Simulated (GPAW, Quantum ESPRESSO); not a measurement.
# Near-edge structure at the N K edge of InCo3N (Pm-3m), part 2 of 4

Aim: the N K edge of InCo3N (Pm-3m) by two routes, a Lanczos recursion (XSpectra) and a sum over empty bands (GPAW), to see which features are robust.

Quantum ESPRESSO 7.5 and GPAW 26.7.0; core-hole supercells, plane-wave PAW LDA.

So far. Step 2 (Ground state of the crystal (Quantum ESPRESSO)): The mesh shows no gap, so the system is treated as a metal and the core electron is put at the Fermi level (neutral cell). Step 3 (Spectrum without a core hole, N atom 5 (Quantum …): Main maxima below 24 eV (height): 2.8 eV (2.12), 5.5 eV (0.85), 7.8 eV (1.66), 14.8 eV (1.57), 19.9 eV (0.66) and 22.6 eV (0.71).

### 6. The atom with a core hole (Quantum ESPRESSO)

Level of this step: all-electron atom with a core hole and its PAW potential, LDA, scalar-relativistic (Quantum ESPRESSO).

The final state has one core electron fewer, so a PAW data set is made for an atom with that hole.

N.lda-n-kjpaw-1sch.ld1.in

```
&input
   title='N', zed=7., rel=1, iswitch=3, dft='PZ',
   config='1s1 2s2 2p4'
/
&inputp
   file_pseudopw='N.lda-n-kjpaw-1sch.UPF', author='',
   lpaw=.true.,
   pseudotype=3,
   lloc=-1,
   rcloc=1.2,
   which_augfun='PSQ',
   rmatch_augfun_nc=.true.,
   nlcc=.true.,
   new_core_ps=.true.,
   rcore=0.7,
   tm=.true.,
   zval=6,
   lgipaw_reconstruction=.true., use_paw_as_gipaw=.true.
/
4
2S  1  0  2.00  0.00  1.00  1.30  0.0
2S  1  0  0.00  2.00  1.00  1.30  0.0
2P  2  1  4.00  0.00  0.90  1.35  0.0
2P  2  1  0.00  0.05  0.90  1.35  0.0
```

Launch:

```bash
$ ld1.x < N.lda-n-kjpaw-1sch.ld1.in > N.lda-n-kjpaw-1sch.ld1.out
```

The program printed:

```text
     [... banner and references ...]
PAW data will be used for GIPAW calculation
     --------------------------- All-electron run ----------------------------

     N
     scalar relativistic calculation

     atomic number is  7.00
     dft =PZ   lsd =0 sic =0 latt =0  beta=0.20 tr2=1.0E-14
     Exchange-correlation= PZ
                           (   1   1   0   0   0   0   0)
     mesh =1085 r(mesh) =  99.89202 a.u. xmin = -7.00 dx = 0.01250
     1 Ry =  13.60569312 eV, c = 137.03599908

     n l     nl                  e(Ry)          e(Ha)          e(eV)
     1 0     1S 1( 1.00)       -31.8956       -15.9478      -433.9621
     2 0     2S 1( 2.00)        -1.5336        -0.7668       -20.8657
     2 1     2P 1( 4.00)        -0.7138        -0.3569        -9.7113

     final scf error:  8.4E-15 reached in  29 iterations

     Etot =     -78.736597 Ry,     -39.368299 Ha,   -1071.265979 eV

     Ekin =      78.255213 Ry,      39.127607 Ha,    1064.716416 eV
     Encl =    -191.187980 Ry,     -95.593990 Ha,   -2601.244983 eV
     Eh   =      44.001144 Ry,      22.000572 Ha,     598.666061 eV
     Exc  =      -9.804974 Ry,      -4.902487 Ha,    -133.403472 eV

     normalization and overlap integrals

     s(1S/1S) =  1.000000  <r> =   0.2216  <r2> =    0.0661  r(max) =   0.1447
     s(1S/2S) = -0.000183
     s(2S/2S) =  1.000000  <r> =   1.2273  <r2> =    1.8348  r(max) =   0.9315
     s(2P/2P) =  1.000000  <r> =   1.2535  <r2> =    2.0803  r(max) =   0.8119

     ------------------------ End of All-electron run ------------------------

     --------------------- Generating PAW atomic setup --------------------

      Generating local potential from pseudized AE potential:
      Matching radius rcloc =   1.2000

[...]
(   1   1   0   0   0   0   0)
     mesh =1085 r(mesh) =  99.89202 a.u. xmin = -7.00 dx = 0.01250
     1 Ry =  13.60569312 eV, c = 137.03599908

     n l     nl                  e(Ry)          e(Ha)          e(eV)
[...]
final scf error:  8.4E-15 reached in  29 iterations

     Etot =     -78.736597 Ry,     -39.368299 Ha,   -1071.265979 eV

     Ekin =      78.255213 Ry,      39.127607 Ha,    1064.716416 eV
     Encl =    -191.187980 Ry,     -95.593990 Ha,   -2601.244983 eV
     Eh   =      44.001144 Ry,      22.000572 Ha,     598.666061 eV
     Exc  =      -9.804974 Ry,      -4.902487 Ha,    -133.403472 eV

     normalization and overlap integrals

     s(1S/1S) =  1.000000  <r> =   0.2216  <r2> =    0.0661  r(max) =   0.1447
     s(1S/2S) = -0.000183
     s(2S/2S) =  1.000000  <r> =   1.2273  <r2> =    1.8348  r(max) =   0.9315
     s(2P/2P) =  1.000000  <r> =   1.2535  <r2> =    2.0803  r(max) =   0.8119

     ------------------------ End of All-electron run ------------------------

     ---------------------- Testing the pseudopotential ----------------------

     N
     scalar relativistic calculation

     atomic number is  7.00   valence charge is  6.00
     dft = SLA  PZ   NOGX NOGC   lsd =0 sic =0 latt =0  beta=0.20 tr2=1.0E-14
     mesh =1085 r(mesh) =  99.89202 xmin = -7.00 dx = 0.01250

     n l     nl             e AE (Ry)        e PS (Ry)    De AE-PS (Ry)
     1 0     2S   1( 2.00)       -1.53360       -1.53361        0.00001
     2 1     2P   1( 4.00)       -0.71377       -0.71377        0.00001

     eps = 2.1E-17  iter =  4

     Etot =     -78.736597 Ry,     -39.368299 Ha,   -1071.265979 eV
     Etotps =   -33.992339 Ry,     -16.996170 Ha,    -462.489336 eV

     Ekin =      31.584090 Ry,      15.792045 Ha,     429.723436 eV
     Encl =     -82.557208 Ry,     -41.278604 Ha,   -1123.248041 eV
     Ehrt =      26.785749 Ry,      13.392875 Ha,     364.438688 eV
     Ecxc =      -9.804970 Ry,      -4.902485 Ha,    -133.403420 eV
     (Ecc =      -0.141364 Ry,      -0.070682 Ha,      -1.923351 eV)

     ---------------------- End of pseudopotential test ----------------------
```

Wall time 0.62 s (1 MPI rank of Arm Neoverse V2, shared host); peak memory 0.12 GiB.

Removing the core electron and adding it to the valence shell costs the free atom 399.6 eV.

### 7. Supercell with XCH, N atom 5 (Quantum ESPRESSO)

The holes are 5.4 Å apart. The excited electron is kept in the cell, where it fills the lowest empty states and screens the hole.

scf.in

```
&control
   calculation='scf', prefix='x', pseudo_dir='../pp', outdir='tmp', tprnfor=.true.
/
&system
   ibrav=0, nat=10, ntyp=4, nbnd=65
   ecutwfc=46, ecutrho=370
   occupations='smearing', smearing='mv', degauss=0.015
   nspin=2
   starting_magnetization(2)=0.33
/
&electrons
   conv_thr=1.0e-07, electron_maxstep=120
   mixing_beta=0.3, mixing_mode='local-TF'
/
ATOMIC_SPECIES
In 1.0 In.lda-dn-kjpaw.UPF
Co 1.0 Co.lda-n-kjpaw.UPF
N0 1.0 N.lda-n-kjpaw-1sch.UPF
N 1.0 N.lda-n-kjpaw.UPF
CELL_PARAMETERS angstrom
  3.82710140 0.00000000 3.82710140
  0.00000000 3.82710140 3.82710140
  -3.82710140 0.00000000 3.82710140
ATOMIC_POSITIONS crystal
In   0.00000000 0.00000000 0.00000000
In   0.50000000 0.00000000 0.50000000
Co   0.00000000 0.50000000 0.00000000
Co   0.50000000 0.50000000 0.50000000
Co   0.50000000 0.00000000 0.00000000
Co   0.00000000 0.00000000 0.50000000
Co   0.00000000 0.50000000 0.50000000
Co   0.50000000 0.50000000 0.00000000
N0   0.25000000 0.50000000 0.75000000
N    0.75000000 0.50000000 0.25000000
K_POINTS automatic
7 7 7 0 0 0
```

Launch:

```bash
$ OMP_NUM_THREADS=1 mpirun --oversubscribe --bind-to none -np 4 pw.x -nk 4 -in scf.in > scf.out
```

The program printed:

```text
     [... banner and references ...]
[banner, memory and clock lines left out]
using ibrav=0 with symmetry is DISCOURAGED, use correct ibrav instead

     G-vector sticks info

     bravais-lattice index     =            0
     lattice parameter (alat)  =      10.2278  a.u.
     unit-cell volume          =     756.5480 (a.u.)^3
     number of atoms/cell      =           10
     number of atomic types    =            4
     number of electrons       =        91.00
     number of Kohn-Sham states=           65
     kinetic-energy cutoff     =      46.0000  Ry
     charge density cutoff     =     370.0000  Ry
     scf convergence threshold =      1.0E-07
     mixing beta               =       0.3000
     number of iterations used =            8  local-TF  mixing
     Exchange-correlation= SLA  PZ   NOGX NOGC
                           (   1   1   0   0   0   0   0)

     celldm(1)=  10.227838  celldm(2)=   0.000000  celldm(3)=   0.000000
     celldm(4)=   0.000000  celldm(5)=   0.000000  celldm(6)=   0.000000

     crystal axes: (cart. coord. in units of alat)
               a(1) = (   0.707107   0.000000   0.707107 )
               a(2) = (   0.000000   0.707107   0.707107 )
               a(3) = (  -0.707107   0.000000   0.707107 )

     reciprocal axes: (cart. coord. in units 2 pi/alat)
               b(1) = (  0.707107 -0.707107  0.707107 )
               b(2) = (  0.000000  1.414214 -0.000000 )
               b(3) = ( -0.707107 -0.707107  0.707107 )

     PseudoPot. #1 for In:     Pseudo is Projector augmented-wave + core cor, Zval = 13.0

[...]
------ SPIN UP ------------

          k = 0.0000 0.0000 0.0000 (  3943 PWs)   bands (ev):

    -4.9821  -1.9193  -0.0279  -0.0279  -0.0279  -0.0064  -0.0064   0.0894
     0.0894   0.0894   0.2286   0.2286   5.1891   5.1891   5.1891   5.4498
     8.2179   8.2179   8.2179   8.4257  11.0714  11.0714  11.0714  11.5839
[...]
15.2605  15.2605  15.2605  15.6074  16.5620  16.6379  16.6379  16.6379
    20.2891  20.2891  21.5557  21.5557  21.5557  22.8074  23.9237  25.1491
    25.1491

     [... bands of 39 further k-points ...]

     the Fermi energy is    14.6187 ev

!    total energy              =   -1806.89165200 Ry
     total all-electron energy =    -40387.783879 Ry
     estimated scf accuracy    <       0.00000003 Ry
     smearing contrib. (-TS)   =       0.00252121 Ry
     internal energy E=F+TS    =   -1806.89417321 Ry

     The total energy is F=E-TS. E is the sum of the following terms:
     one-electron contribution =     -40.37073889 Ry
     hartree contribution      =     139.09267754 Ry
     xc contribution           =    -297.33318042 Ry
     ewald contribution        =    -578.09343762 Ry
     one-center paw contrib.   =   -1030.18949382 Ry

     total magnetization       =     4.81 Bohr mag/cell
     absolute magnetization    =     5.30 Bohr mag/cell

     convergence has been achieved in  13 iterations

     Forces acting on atoms (cartesian axes, Ry/au):

     atom    1 type  1   force =    -0.00000000   -0.00000000    0.00000000
     atom    2 type  1   force =     0.00000000   -0.00000000    0.00000000
     atom    3 type  2   force =    -0.03181770   -0.00000000    0.00000000
[...]
atom    9 type  3   force =     0.00000000   -0.00000000    0.00000000
     atom   10 type  4   force =    -0.00000000    0.00000000   -0.00000000

     Total force =     0.077937     Total SCF correction =     0.000490

     XML data file, charge density, pseudopotentials, collected wavefunctions
```

Run time: 80 s. Hardware: 4 MPI ranks; peak memory 0.26 GiB; 5.3 min of CPU time.

Energy with the hole: -549503.793 eV, cores included.

### 8. Spectrum with XCH, N atom 5 (Quantum ESPRESSO)

The Lanczos recursion gives the spectrum without computing empty bands; each polarisation needs a run of its own on the full k mesh. xe0 is set between filled and empty states, and states below it are cut, here at the Fermi level, which holds the excited electron. The file of filecore holds the core orbital, taken from the hole-free data set.

xspectra.in

```
&input_xspectra
   calculation='xanes_dipole', edge='K'
   prefix='x', outdir='tmp', xiabs=3, xe0=14.6187
   xonly_plot=.false., x_save_file='xanes.sav'
   xniter=3000, xcheck_conv=20, xerror=0.005
   xcoordcrys=.false., xepsilon(1)=1, xepsilon(2)=0, xepsilon(3)=0
/
&plot
   xnepoint=413, xemin=-10, xemax=45, terminator=.true., cut_occ_states=.true.
   xgamma=0.4
/
&pseudos
   filecore='../N.wfc'
/
&cut_occ
   cut_desmooth=0.1, cut_stepl=0.05, cut_stepu=0.05, cut_ierror=1e-5
/
8 8 8 0 0 0
```

Launch:

```bash
$ OMP_NUM_THREADS=1 mpirun --oversubscribe --bind-to none -np 4 xspectra.x -nk 4 -in xspectra.in > xspectra.out
```

The program printed:

```text
     [... banner and references ...]
Reading input_file

     calculation: xanes_dipole

     xepsilon  [cartesian coordinates]:   1.000000   0.000000   0.000000

     xonly_plot: FALSE
        => complete calculation: Lanczos + spectrum plot

     filecore (core-wavefunction file): ../N.wfc

     main plot parameters:
        cut_occ_states: TRUE
        gamma_mode:  constant
        -> using xgamma [eV]:  0.40
        xemin [eV]: -10.00
        xemax [eV]:  45.00
        xnepoint:  413
        xe0 [eV]:  14.618700 (energy zero read in input file)

     WARNING: variable ef_r is obsolete

                      Reading SCF save directory: x.save

     tmp/x.save/

     Exchange-correlation= PZ
                           (   1   1   0   0   0   0   0)

     G-vector sticks info

                           Getting the Fermi energy

     From SCF save directory (spin polarized work):
        ehomo [eV]:   14.9700 (highest occupied level:max of up and down)
        elumo [eV]:   14.9837 (lowest occupied level:min of up and down)
        ef    [eV]:   14.9700

     -> ef (in eV) will be written in x_save_file

                           Energy zero of the spectrum

     -> ef will NOT be used as energy zero of the spectrum
       (because xe0 read in input file)

     G-vector sticks info

     bravais-lattice index     =            0
     lattice parameter (alat)  =      10.2278  a.u.
     unit-cell volume          =     756.5480 (a.u.)^3
     number of atoms/cell      =           10
     number of atomic types    =            4
     number of electrons       =        91.00
     number of Kohn-Sham states=           65
     kinetic-energy cutoff     =      46.0000  Ry
     charge density cutoff     =     370.0000  Ry
     Exchange-correlation= PZ
                           (   1   1   0   0   0   0   0)

     celldm(1)=  10.227838  celldm(2)=   0.000000  celldm(3)=   0.000000
     celldm(4)=   0.000000  celldm(5)=   0.000000  celldm(6)=   0.000000

     crystal axes: (cart. coord. in units of alat)
               a(1) = (   0.707107   0.000000   0.707107 )
               a(2) = (   0.000000   0.707107   0.707107 )
               a(3) = (  -0.707107   0.000000   0.707107 )

     reciprocal axes: (cart. coord. in units 2 pi/alat)
               b(1) = (  0.707107 -0.707107  0.707107 )
               b(2) = (  0.000000  1.414214 -0.000000 )
               b(3) = ( -0.707107 -0.707107  0.707107 )

     PseudoPot. #1 for In:     Pseudo is Projector augmented-wave + core cor, Zval = 13.0

     PseudoPot. #2 for Co:     Pseudo is Projector augmented-wave + core cor, Zval =  9.0

     ../pp/N.lda-n-kjpaw-1sch.UPF
     Pseudo is Projector augmented-wave + core cor, Zval =  6.0
     Shape of augmentation charge: PSQ
     Using radial grid of 1085 points,  4 beta functions with:
                l(1) =   0
                l(2) =   0
                l(3) =   1
                l(4) =   1
     Q(r) pseudized with 0 coefficients

     ../pp/N.lda-n-kjpaw.UPF
     Pseudo is Projector augmented-wave + core cor, Zval =  5.0
     Shape of augmentation charge: PSQ
     Using radial grid of 1085 points,  4 beta functions with:
                l(1) =   0
                l(2) =   0
                l(3) =   1
                l(4) =   1
     Q(r) pseudized with 0 coefficients

     atomic species   valence    mass     pseudopotential
     In               13.00     1.00000     In( 1.00)
     Co                9.00     1.00000     Co( 1.00)
     N0                6.00     1.00000     N ( 1.00)
     N                 5.00     1.00000     N ( 1.00)

     Starting magnetic structure
     atomic species   magnetization
     In              0.000
     Co              0.330
     N0              0.000
     N               0.000

     48 Sym. Ops., with inversion, found

   Cartesian axes

     site n.     atom                  positions (alat units)
         1        In     tau(   1) = (   0.0000000   0.0000000   0.0000000  )
         2        In     tau(   2) = (   0.0000000   0.0000000   0.7071068  )
[...]
6        Co     tau(   6) = (  -0.3535534   0.0000000   0.3535534  )
         7        Co     tau(   7) = (  -0.3535534   0.3535534   0.7071068  )
         8        Co     tau(   8) = (   0.3535534   0.3535534   0.7071068  )
         9        N0     tau(   9) = (  -0.3535534   0.3535534   1.0606602  )
        10        N      tau(  10) = (   0.3535534   0.3535534   1.0606602  )

     number of k points=   512  Marzari-Vanderbilt smearing, width (Ry)=  0.0150

     Number of k-points >= 100: set verbosity='high' to print them.

     Dense  grid:    90945 G-vectors     FFT dimensions: (  64,  64,  64)

     Smooth grid:    31879 G-vectors     FFT dimensions: (  48,  45,  48)

     The potential is recalculated from file :
     tmp/x.save/charge-density

     Starting wfcs are   80 atomic wfcs
     Checking if some PAW data can be deallocated...

               Reading core wavefunction file for the absorbing atom

     ../N.wfc successfully read

                              Attributing the PAW radii
                     for the absorbing atom [units: Bohr radius]

        PAW proj 1: r_paw(l= 0)= 1.95  (1.5*r_cut)
        PAW proj 2: r_paw(l= 0)= 1.95  (1.5*r_cut)
        PAW proj 3: r_paw(l= 1)= 2.03  (1.5*r_cut)
        PAW proj 4: r_paw(l= 1)= 2.03  (1.5*r_cut)

        NB: The calculation will not necessary use all these r_paw values.
            - For a edge in the electric-dipole approximation,
              only the r_paw(l=1) values are used.
            - For a K edge in the electric-quadrupole approximation,
              only the r_paw(l=2) values are used.

            - For a L2 or L3 edge in the electric-quadrupole approximation,

              all projectors (s, p and d) are used.

                          Starting XANES calculation
                     in the electric dipole approximation

     Method of calculation based on the Lanczos recursion algorithm
        - STEP 1: Construction of a kpoint-dependent Lanczos basis,
          in which the Hamiltonian is tridiagonal (each 'iter'
          corresponds to the calculation of one more Lanczos vector)
        - STEP 2: Calculation of the cross-section as a continued fraction
          averaged over the k-points.

     ... Begin STEP 1 ...

        Radial transition matrix element(s) used in the calculation of the
        initial vector of the Lanczos basis (|tilde{phi}_abs> normalized)
        | For PAW proj. (l=1) #1: radial matrix element =   0.185967535
        | For PAW proj. (l=1) #2: radial matrix element =   0.225510362

NB: the   256 k-point are not all listed below because npool=  4
        |-------------------------------------------------------------
        ! k-point #     1:  ( 0.0000,  0.0000,  0.0000),  0.0020,   1
        |-------------------------------------------------------------
 okvan= T
        |   Norm of the initial Lanczos vector: 0.14955462E+00
        |   Estimated error at iter     20:   1.00696470
        |   Estimated error at iter     40:   0.65690451
        |   Estimated error at iter     60:   0.37209735
        |   Estimated error at iter     80:   0.02381565
        !   => CONVERGED at iter    100 with error=  0.00101005
        |-------------------------------------------------------------
        ! k-point #     2:  (-0.0884, -0.0884,  0.0884),  0.0020,   1
        |-------------------------------------------------------------
 okvan= T
        |   Norm of the initial Lanczos vector: 0.14955460E+00
        |   Estimated error at iter     20:   1.00696840
[...]
!   => CONVERGED at iter    260 with error=  0.00309967
        |-------------------------------------------------------------
     [... 253 further k-points ...]
        ! k-point #   256:  (-0.3536,  0.3536,  0.8839),  0.0020,   1
        |-------------------------------------------------------------
 okvan= T
        |   Norm of the initial Lanczos vector: 0.14955436E+00
[...]
|   Estimated error at iter    240:   0.02485203
        |   Estimated error at iter    260:   0.01449486
        |   Estimated error at iter    280:   0.01585258
        !   => CONVERGED at iter    300 with error=  0.00482392

     Results of STEP 1 successfully written in x_save_file
     x_save_file name:
     ->  xanes.sav
     x_save_file version:  2

     ... End STEP 1 ...

     ... Begin STEP 2 ...

     The spectrum is calculated using the following parameters:
        xe0 [eV]:   14.6187
        the occupied states are elimintate from the spectrum
        xemin [eV]: -10.00
        xemax [eV]:  45.00
        xnepoint:  413
        constant broadening parameter [eV]:    0.400
        Core level energy [eV]:  -409.9
         (from electron binding energy of neutral atoms in X-ray data booklet)

     Cross-section successfully written in xanes.dat

     ... End STEP 2 ...

                                END JOB XSpectra
```

It took 5.6 min on 4 MPI ranks; peak memory 0.18 GiB; 22 min of CPU time.

The N K spectrum, N atom 5, excited-electron core hole (neutral cell) (energy from the energy zero of the input (xe0, at the border of filled and empty states); intensity scaled to a mean of 1 over the first 20 eV; the points at xe0, where the cut of filled states can leave a spike, are interpolated):

```tsv
E (eV)	intensity
-2.0	0.11
-1.5	0.16
-1.0	0.25
-0.5	0.51
0.0	1.30
0.5	1.84
1.0	1.78
1.5	1.79
2.0	1.93
2.5	1.89
3.0	1.43
3.5	0.98
4.0	0.83
4.5	0.73
5.0	0.72
5.5	0.78
6.0	0.93
6.5	1.27
7.0	1.50
7.5	1.21
8.0	0.79
8.5	0.63
9.0	0.65
9.5	0.64
10.0	0.58
10.5	0.63
11.0	0.66
11.5	0.68
12.0	0.71
12.5	0.84
13.0	1.09
13.5	1.29
14.0	1.50
14.5	1.51
15.0	1.28
15.5	0.99
16.0	0.80
16.5	0.64
17.0	0.51
17.5	0.47
18.0	0.55
18.5	0.64
19.0	0.68
19.5	0.55
20.0	0.52
20.5	0.49
21.0	0.44
21.5	0.51
22.0	0.68
22.5	0.70
23.0	0.65
23.5	0.55
24.0	0.43
24.5	0.36
25.0	0.39
25.5	0.51
26.0	0.58
26.5	0.70
27.0	0.83
27.5	0.81
28.0	0.74
28.5	0.70
29.0	0.66
29.5	0.61
30.0	0.56
30.5	0.50
31.0	0.50
31.5	0.46
32.0	0.47
```

Main maxima below 24 eV (height): 0.4 eV (1.85), 2.1 eV (1.96), 7.0 eV (1.51), 14.3 eV (1.54), 19.0 eV (0.69) and 22.3 eV (0.73). 

The total-energy difference is 402.03 eV. One term is added: -7.76 eV, since the hole is spin-paired here and a spin-polarised one costs that much less in the free atom (computed apart). The photon energy is then 394.27 eV. The functional leaves an error in such absolute values: in the free atom LDA prices this hole 3.5 eV below PBE (computed apart), and PBE is itself good to a few eV.

(Part 2 of 4 ends here.)

[Banner, clock and machine lines of the logs are left out without a mark of their own.]

[Logs are printed without paths, hosts, clocks, repeated set-up lines and the standing remarks that a program may print on its own settings, such as how far it seeks lower states.]

[Hosts, paths, dates, database ids (printed as entryN), source tags and the programs' standing remarks are cut or masked in the printed files.]

[Lists of maxima count a maximum above −3 eV only where it reaches 4 % of the highest in the window and stands out from its surroundings by 2 % of it (1.5 % where it reaches 55 %); shoulders and weaker maxima are passed over, and of the rest the first, up to two pre-edge ones and the few strongest are named.]
